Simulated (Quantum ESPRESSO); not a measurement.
# NbN(001): a series in the number of layers, part 6 of 7

Aim: how the results for NbN(001) change with the number of layers.

Quantum ESPRESSO 7.5; plane-wave DFT, PBE, GBRV ultrasoft pseudopotentials.

So far. Step 6 (Relaxing the ions, 4 layers): The relaxation lowers the energy by 97 meV an atom. Step 7 (SCF with pw.x, 4 layers): Inside the slab this potential holds the local part of the pseudopotentials, which can be repulsive at the nuclei; only its value in the vacuum has a meaning of its own.

## (8) Relaxation with pw.x, 8 layers

System of this step: NbN(001), 8 layers. The cell holds 16 atoms: 8 Nb and 8 N. Its edges and angles: a = 3.123 Å, b = 3.123 Å, c = 31.495 Å, α = 90.0°, β = 90.0°, γ = 90.0°. It derives from NbN. Vacuum lies along c.

Contents of m5.relax.in:

```
&control
  prefix = 'm5.relax'
  outdir = './out'
  pseudo_dir = './pseudo'
  nstep = 40
  forc_conv_thr = 0.001
  calculation = 'relax'
/
&system
  ibrav = 0
  nat = 16
  ntyp = 2
  ecutwfc = 40
  ecutrho = 200
  occupations = 'smearing'
  smearing = 'mv'
  degauss = 0.02
/
&electrons
  conv_thr = 1e-08
  mixing_beta = 0.4
  electron_maxstep = 120
  mixing_mode = 'local-TF'
/
&ions
/
ATOMIC_SPECIES
  Nb  92.9064  nb_pbe_v1.uspp.F.UPF
  N   14.0070  n_pbe_v1.2.uspp.F.UPF
CELL_PARAMETERS angstrom
  3.12287028100000 0.00000000000000 0.00000000000000
  0.00000000000000 3.12287028100000 0.00000000000000
  0.00000000000000 0.00000000000000 31.49501474828959
ATOMIC_POSITIONS crystal
  Nb  0.000000000000 0.000000000000 0.254210359072
  N   0.500000000000 0.500000000000 0.254210359072
  Nb  0.500000000000 0.500000000000 0.324435970766
  N   0.000000000000 0.000000000000 0.324435970766
  Nb  0.000000000000 0.000000000000 0.394661582459 0 0 0
  N   0.500000000000 0.500000000000 0.394661582459 0 0 0
  Nb  0.500000000000 0.500000000000 0.464887194153 0 0 0
  N   0.000000000000 0.000000000000 0.464887194153 0 0 0
  Nb  0.000000000000 0.000000000000 0.535112805847 0 0 0
  N   0.500000000000 0.500000000000 0.535112805847 0 0 0
  Nb  0.500000000000 0.500000000000 0.605338417541 0 0 0
  N   0.000000000000 0.000000000000 0.605338417541 0 0 0
  Nb  0.000000000000 0.000000000000 0.675564029234
  N   0.500000000000 0.500000000000 0.675564029234
  Nb  0.500000000000 0.500000000000 0.745789640928
  N   0.000000000000 0.000000000000 0.745789640928
K_POINTS automatic
  12 12 1 0 0 0
```

Started as:

```
OMP_NUM_THREADS=1 mpirun -n 4 pw.x -nk 4 -in m5.relax.in > m5.relax.out
```

The program printed:

```text
[banner, memory and clock lines left out]
Program PWSCF v.7.5 starts
[...]
Message from routine setup:
[...]
number of electrons       =       144.00
     number of Kohn-Sham states=           86
     kinetic-energy cutoff     =      40.0000  Ry
     charge density cutoff     =     200.0000  Ry
[...]
number of k points=    28  Marzari-Vanderbilt smearing, width (Ry)=  0.0200
[...]
Dense  grid:    99091 G-vectors     FFT dimensions: (  30,  30, 270)
[...]
negative rho (up, down):  3.668E-03 0.000E+00
     Starting wfcs are  136 randomized atomic wfcs
[...]
negative rho (up, down):  1.359E-03 0.000E+00
[...]
estimated scf accuracy    <      10.25455728 Ry
[...]
negative rho (up, down):  3.157E-04 0.000E+00
[...]
estimated scf accuracy    <       3.09247995 Ry
[...]
negative rho (up, down):  2.053E-04 0.000E+00
[...]
estimated scf accuracy    <       0.25120768 Ry
[...]
negative rho (up, down):  1.629E-04 0.000E+00
[...]
estimated scf accuracy    <       0.22549133 Ry
[...]
negative rho (up, down):  7.712E-05 0.000E+00
[...]
estimated scf accuracy    <       0.18870220 Ry
[...]
negative rho (up, down):  6.466E-05 0.000E+00
[...]
estimated scf accuracy    <       0.13309464 Ry
[...]
negative rho (up, down):  5.563E-05 0.000E+00
[...]
estimated scf accuracy    <       0.01997288 Ry
[...]
negative rho (up, down):  7.058E-05 0.000E+00
[...]
estimated scf accuracy    <       0.06140450 Ry
[...]
negative rho (up, down):  4.728E-04 0.000E+00
[...]
estimated scf accuracy    <       0.00687377 Ry
[...]
negative rho (up, down):  6.310E-03 0.000E+00
[...]
estimated scf accuracy    <       0.01054883 Ry
[...]
negative rho (up, down):  2.650E-03 0.000E+00
[...]
estimated scf accuracy    <       0.00125543 Ry
[...]
negative rho (up, down):  4.180E-03 0.000E+00
[...]
estimated scf accuracy    <       0.00487673 Ry
[...]
negative rho (up, down):  3.839E-03 0.000E+00
[...]
estimated scf accuracy    <       0.00044307 Ry
[...]
negative rho (up, down):  3.552E-03 0.000E+00
[...]
estimated scf accuracy    <       0.00033848 Ry
[...]
negative rho (up, down):  3.519E-03 0.000E+00
[...]
estimated scf accuracy    <       0.00000472 Ry
[...]
negative rho (up, down):  3.512E-03 0.000E+00
[...]
estimated scf accuracy    <       0.00000248 Ry
[...]
negative rho (up, down):  3.522E-03 0.000E+00
[...]
estimated scf accuracy    <       0.00000808 Ry
[...]
negative rho (up, down):  3.556E-03 0.000E+00
[...]
estimated scf accuracy    <       0.00000232 Ry
[...]
negative rho (up, down):  3.554E-03 0.000E+00
[...]
estimated scf accuracy    <       0.00000076 Ry
[...]
negative rho (up, down):  3.549E-03 0.000E+00
[...]
estimated scf accuracy    <       0.00000016 Ry
[...]
negative rho (up, down):  3.539E-03 0.000E+00
[...]
estimated scf accuracy    <       0.00000004 Ry
[...]
negative rho (up, down):  3.538E-03 0.000E+00
[...]
the Fermi energy is    10.0089 ev
!    total energy              =   -1105.59933417 Ry
     estimated scf accuracy    <          3.9E-10 Ry
     smearing contrib. (-TS)   =      -0.00208117 Ry
     internal energy E=F+TS    =   -1105.59725300 Ry
[...]
one-electron contribution =  -14478.92287851 Ry
     hartree contribution      =    7283.35737924 Ry
     xc contribution           =    -190.92617853 Ry
     ewald contribution        =    6280.89442480 Ry
     convergence has been achieved in  22 iterations
     negative rho (up, down):  3.538E-03 0.000E+00
[...]
Total force =     0.161358     Total SCF correction =     0.000014
[...]
negative rho (up, down):  3.173E-03 0.000E+00
[...]
negative rho (up, down):  2.827E-03 0.000E+00
[...]
estimated scf accuracy    <       0.00588812 Ry
[...]
negative rho (up, down):  2.414E-03 0.000E+00
[...]
estimated scf accuracy    <       0.00177425 Ry
[...]
negative rho (up, down):  2.093E-03 0.000E+00
[...]
estimated scf accuracy    <       0.00054285 Ry
[...]
negative rho (up, down):  1.901E-03 0.000E+00
[...]
estimated scf accuracy    <       0.00023636 Ry
[...]
negative rho (up, down):  1.981E-03 0.000E+00
[...]
estimated scf accuracy    <       0.00014375 Ry
[...]
negative rho (up, down):  1.989E-03 0.000E+00
[...]
estimated scf accuracy    <       0.00008825 Ry
[...]
negative rho (up, down):  2.273E-03 0.000E+00
[...]
estimated scf accuracy    <       0.00005741 Ry
[...]
negative rho (up, down):  2.508E-03 0.000E+00
[...]
estimated scf accuracy    <       0.00001600 Ry
[...]
negative rho (up, down):  3.054E-03 0.000E+00
[...]
estimated scf accuracy    <       0.00000740 Ry
[...]
negative rho (up, down):  3.167E-03 0.000E+00
[...]
estimated scf accuracy    <       0.00000271 Ry
[...]
negative rho (up, down):  3.245E-03 0.000E+00
[...]
estimated scf accuracy    <       0.00000023 Ry
[...]
negative rho (up, down):  3.281E-03 0.000E+00
[...]
estimated scf accuracy    <       0.00000009 Ry
[...]
negative rho (up, down):  3.286E-03 0.000E+00
[...]
estimated scf accuracy    <       0.00000010 Ry
[...]
negative rho (up, down):  3.289E-03 0.000E+00
[...]
the Fermi energy is    10.0892 ev
!    total energy              =   -1105.62294390 Ry
     estimated scf accuracy    <          5.6E-09 Ry
     smearing contrib. (-TS)   =      -0.00175047 Ry
     internal energy E=F+TS    =   -1105.62119343 Ry
[...]
one-electron contribution =  -14526.33098122 Ry
     hartree contribution      =    7307.50984280 Ry
     xc contribution           =    -190.97994107 Ry
     ewald contribution        =    6304.17988605 Ry
     convergence has been achieved in  14 iterations
     negative rho (up, down):  3.289E-03 0.000E+00
[...]
Total force =     0.128906     Total SCF correction =     0.000320
[...]
negative rho (up, down):  3.407E-03 0.000E+00
[...]
negative rho (up, down):  3.239E-03 0.000E+00
[...]
estimated scf accuracy    <       0.01354015 Ry
[...]
negative rho (up, down):  3.017E-03 0.000E+00
[...]
estimated scf accuracy    <       0.00254604 Ry
[...]
negative rho (up, down):  2.848E-03 0.000E+00
[...]
estimated scf accuracy    <       0.00017411 Ry
[...]
negative rho (up, down):  2.754E-03 0.000E+00
[...]
estimated scf accuracy    <       0.00004677 Ry
[...]
negative rho (up, down):  2.759E-03 0.000E+00
[...]
estimated scf accuracy    <       0.00002909 Ry
[...]
negative rho (up, down):  2.822E-03 0.000E+00
[...]
estimated scf accuracy    <       0.00002700 Ry
[...]
negative rho (up, down):  2.883E-03 0.000E+00
[...]
estimated scf accuracy    <       0.00001215 Ry
[...]
negative rho (up, down):  3.126E-03 0.000E+00
[...]
estimated scf accuracy    <       0.00000772 Ry
[...]
negative rho (up, down):  3.326E-03 0.000E+00
[...]
estimated scf accuracy    <       0.00000269 Ry
[...]
negative rho (up, down):  3.517E-03 0.000E+00
[...]
estimated scf accuracy    <       0.00000125 Ry
[...]
negative rho (up, down):  3.614E-03 0.000E+00
[...]
estimated scf accuracy    <       0.00000045 Ry
[...]
negative rho (up, down):  3.640E-03 0.000E+00
[...]
estimated scf accuracy    <       0.00000099 Ry
[...]
negative rho (up, down):  3.645E-03 0.000E+00
[...]
estimated scf accuracy    <       0.00000015 Ry
[...]
negative rho (up, down):  3.649E-03 0.000E+00
[...]
negative rho (up, down):  4.327E-03 0.000E+00
[...]
negative rho (up, down):  4.321E-03 0.000E+00
[...]
estimated scf accuracy    <       0.00020012 Ry
[...]
negative rho (up, down):  4.316E-03 0.000E+00
[...]
estimated scf accuracy    <       0.00007637 Ry
[...]
negative rho (up, down):  4.314E-03 0.000E+00
[...]
estimated scf accuracy    <       0.00000544 Ry
[...]
negative rho (up, down):  4.314E-03 0.000E+00
[...]
estimated scf accuracy    <       0.00000180 Ry
[...]
negative rho (up, down):  4.316E-03 0.000E+00
[...]
estimated scf accuracy    <       0.00000024 Ry
[...]
negative rho (up, down):  4.319E-03 0.000E+00
[...]
estimated scf accuracy    <       0.00000004 Ry
[...]
negative rho (up, down):  4.320E-03 0.000E+00
[...]
estimated scf accuracy    <       0.00000004 Ry
[...]
negative rho (up, down):  4.321E-03 0.000E+00
[...]
estimated scf accuracy    <          6.4E-09 Ry
[...]
negative rho (up, down):  4.322E-03 0.000E+00
[...]
estimated scf accuracy    <          1.4E-09 Ry
[...]
negative rho (up, down):  4.323E-03 0.000E+00
[...]
estimated scf accuracy    <          4.3E-10 Ry
[...]
negative rho (up, down):  4.325E-03 0.000E+00
[...]
estimated scf accuracy    <          2.9E-10 Ry
[...]
negative rho (up, down):  4.327E-03 0.000E+00
[...]
estimated scf accuracy    <          2.2E-10 Ry
[...]
negative rho (up, down):  4.328E-03 0.000E+00
[...]
estimated scf accuracy    <          1.9E-10 Ry
[...]
negative rho (up, down):  4.329E-03 0.000E+00
[...]
```

Elapsed: 47 min, on 4 MPI ranks of Arm Neoverse V1, shared host; peak memory 1.2 GiB; 3.1 h of CPU time.

Relaxation path:

| step | energy less that of the first step (eV) | largest force (eV/Å) |
| --- | --- | --- |
| 1 | 0.0000 | 2.3624 |
| 2 | -0.3212 | 1.8710 |
| 3 | -0.5726 | 0.9856 |
| 4 | -0.6840 | 0.9862 |
| 5 | -0.7219 | 0.5135 |
| 6 | -0.7446 | 0.1549 |
| 7 | -0.7487 | 0.0935 |
| 8 | -0.7494 | 0.0718 |
| 9 | -0.7503 | 0.0675 |
| 10 | -0.7514 | 0.0684 |
| 11 | -0.7527 | 0.0575 |
| 12 | -0.7532 | 0.0419 |
| 13 | -0.7533 | 0.0319 |
| 14 | -0.7534 | 0.0104 |

The atoms that moved most (Å):

| atom | dx | dy | dz | length |
| --- | --- | --- | --- | --- |
| N16 | 0.000 | 0.000 | 0.183 | 0.183 |
| N2 | 0.000 | 0.000 | -0.183 | 0.183 |
| Nb1 | 0.000 | 0.000 | 0.138 | 0.138 |
| Nb15 | 0.000 | 0.000 | -0.138 | 0.138 |
| Nb3 | 0.000 | 0.000 | -0.084 | 0.084 |
| Nb13 | 0.000 | 0.000 | 0.084 | 0.084 |
| N4 | 0.000 | 0.000 | 0.010 | 0.010 |
| N14 | 0.000 | 0.000 | -0.010 | 0.010 |

The relaxation lowers the energy by 47 meV an atom. On the free atoms the largest force ends at 0.010 eV/Å.

This step gave:

```
free energy  : -15043.1987 eV
Fermi energy : 10.01 eV
```

## (9) SCF with pw.x, 8 layers

Contents of m5.esm.in:

```
&control
  prefix = 'm5.esm'
  outdir = './out'
  pseudo_dir = './pseudo'
  calculation = 'scf'
  tprnfor = .true.
/
&system
  ibrav = 0
  nat = 16
  ntyp = 2
  ecutwfc = 40
  ecutrho = 200
  occupations = 'smearing'
  smearing = 'mv'
  degauss = 0.02
  assume_isolated = 'esm'
  esm_bc = 'bc1'
/
&electrons
  conv_thr = 1e-08
  mixing_beta = 0.25
  electron_maxstep = 160
  mixing_mode = 'local-TF'
  mixing_ndim = 12
/
ATOMIC_SPECIES
  Nb  92.9064  nb_pbe_v1.uspp.F.UPF
  N   14.0070  n_pbe_v1.2.uspp.F.UPF
CELL_PARAMETERS angstrom
  3.12287028100000 0.00000000000000 0.00000000000000
  0.00000000000000 3.12287028100000 0.00000000000000
  0.00000000000000 0.00000000000000 31.49501474828959
ATOMIC_POSITIONS crystal
  Nb  0.000000000000 0.000000000000 -0.241413307500
  N   0.500000000000 0.500000000000 -0.251590977500
  Nb  0.500000000000 0.500000000000 -0.178220978500
  N   0.000000000000 0.000000000000 -0.175241371800
  Nb  0.000000000000 0.000000000000 -0.105338417500
  N   0.500000000000 0.500000000000 -0.105338417500
  Nb  0.500000000000 0.500000000000 -0.035112805800
  N   0.000000000000 0.000000000000 -0.035112805800
  Nb  0.000000000000 0.000000000000 0.035112805800
  N   0.500000000000 0.500000000000 0.035112805800
  Nb  0.500000000000 0.500000000000 0.105338417500
  N   0.000000000000 0.000000000000 0.105338417500
  Nb  0.000000000000 0.000000000000 0.178220978500
  N   0.500000000000 0.500000000000 0.175241371800
  Nb  0.500000000000 0.500000000000 0.241413307500
  N   0.000000000000 0.000000000000 0.251590977500
K_POINTS automatic
  12 12 1 0 0 0
```

Started as:

```
OMP_NUM_THREADS=1 mpirun -n 4 pw.x -nk 4 -in m5.esm.in > m5.esm.out
```

The program printed:

```text
[banner, memory and clock lines left out]
Program PWSCF v.7.5 starts
[...]
Message from routine setup:
[...]
number of electrons       =       144.00
     number of Kohn-Sham states=           86
     kinetic-energy cutoff     =      40.0000  Ry
     charge density cutoff     =     200.0000  Ry
[...]
number of k points=    28  Marzari-Vanderbilt smearing, width (Ry)=  0.0200
[...]
Dense  grid:    99091 G-vectors     FFT dimensions: (  30,  30, 270)
[...]
negative rho (up, down):  3.798E-03 0.000E+00
     Starting wfcs are  136 randomized atomic wfcs
[...]
negative rho (up, down):  2.291E-03 0.000E+00
[...]
estimated scf accuracy    <       7.84896759 Ry
[...]
negative rho (up, down):  3.080E-04 0.000E+00
[...]
estimated scf accuracy    <       5.02919763 Ry
[...]
negative rho (up, down):  4.213E-04 0.000E+00
[...]
estimated scf accuracy    <       3.03290453 Ry
[...]
negative rho (up, down):  6.562E-04 0.000E+00
[...]
estimated scf accuracy    <       0.89107510 Ry
[...]
negative rho (up, down):  2.074E-04 0.000E+00
[...]
estimated scf accuracy    <       3.18436034 Ry
[...]
negative rho (up, down):  5.784E-05 0.000E+00
[...]
estimated scf accuracy    <       2.40390234 Ry
[...]
negative rho (up, down):  5.856E-05 0.000E+00
[...]
estimated scf accuracy    <       0.06995837 Ry
[...]
negative rho (up, down):  5.753E-05 0.000E+00
[...]
estimated scf accuracy    <       0.27590583 Ry
[...]
negative rho (up, down):  4.294E-05 0.000E+00
[...]
estimated scf accuracy    <       0.12320899 Ry
[...]
negative rho (up, down):  9.351E-05 0.000E+00
[...]
estimated scf accuracy    <       0.15195696 Ry
[...]
negative rho (up, down):  8.710E-05 0.000E+00
[...]
estimated scf accuracy    <       0.54644962 Ry
[...]
negative rho (up, down):  2.595E-04 0.000E+00
[...]
estimated scf accuracy    <       0.54623136 Ry
[...]
negative rho (up, down):  4.362E-03 0.000E+00
[...]
estimated scf accuracy    <       0.00001458 Ry
[...]
negative rho (up, down):  4.330E-03 0.000E+00
[...]
estimated scf accuracy    <       0.00000269 Ry
[...]
negative rho (up, down):  4.325E-03 0.000E+00
[...]
estimated scf accuracy    <       0.00000234 Ry
[...]
negative rho (up, down):  4.326E-03 0.000E+00
[...]
estimated scf accuracy    <       0.00000031 Ry
[...]
negative rho (up, down):  4.325E-03 0.000E+00
[...]
estimated scf accuracy    <       0.00000017 Ry
[...]
negative rho (up, down):  4.319E-03 0.000E+00
[...]
estimated scf accuracy    <       0.00000083 Ry
[...]
negative rho (up, down):  4.319E-03 0.000E+00
[...]
estimated scf accuracy    <       0.00000006 Ry
[...]
negative rho (up, down):  4.313E-03 0.000E+00
[...]
estimated scf accuracy    <       0.00000009 Ry
[...]
negative rho (up, down):  4.313E-03 0.000E+00
[...]
estimated scf accuracy    <       0.00000003 Ry
[...]
negative rho (up, down):  4.309E-03 0.000E+00
[...]
the Fermi energy is    -3.1628 ev
!    total energy              =   -1105.65470949 Ry
     estimated scf accuracy    <          6.5E-09 Ry
     smearing contrib. (-TS)   =      -0.00038995 Ry
     internal energy E=F+TS    =   -1105.65431954 Ry
[...]
one-electron contribution =   82903.14211808 Ry
     hartree contribution      =  -41477.04614234 Ry
     xc contribution           =    -190.99710403 Ry
     ewald contribution        =  -42340.75319125 Ry
     convergence has been achieved in  67 iterations
     negative rho (up, down):  4.309E-03 0.000E+00
[...]
Total force =     0.067416     Total SCF correction =     0.000212
[...]
```

Run time: 19 min. Hardware: 4 MPI ranks; peak memory 1.2 GiB; 76 min of CPU time.

This step gave:

- Fermi energy: -3.163 eV
- vacuum line at the lower end of the cell, over the Fermi level: 3.163 eV
- vacuum line at the upper end of the cell, over the Fermi level: 3.163 eV

Inside the slab this potential holds the local part of the pseudopotentials, which can be repulsive at the nuclei; only its value in the vacuum has a meaning of its own.

(Part 6 of 7 ends here.)

[Logs are printed without paths, hosts, clocks, repeated set-up lines and the standing remarks that a program may print on its own settings, such as how far it seeks lower states.]

[Hosts, paths, dates, database ids (printed as entryN), source tags and the programs' standing remarks are cut or masked in the printed files.]

[Maps of the electrostatic potential energy from the unnamed code leave out the sawtooth potential of an applied field or a dipole correction, so their vacuum need not be flat; planar profiles and work functions include it.]
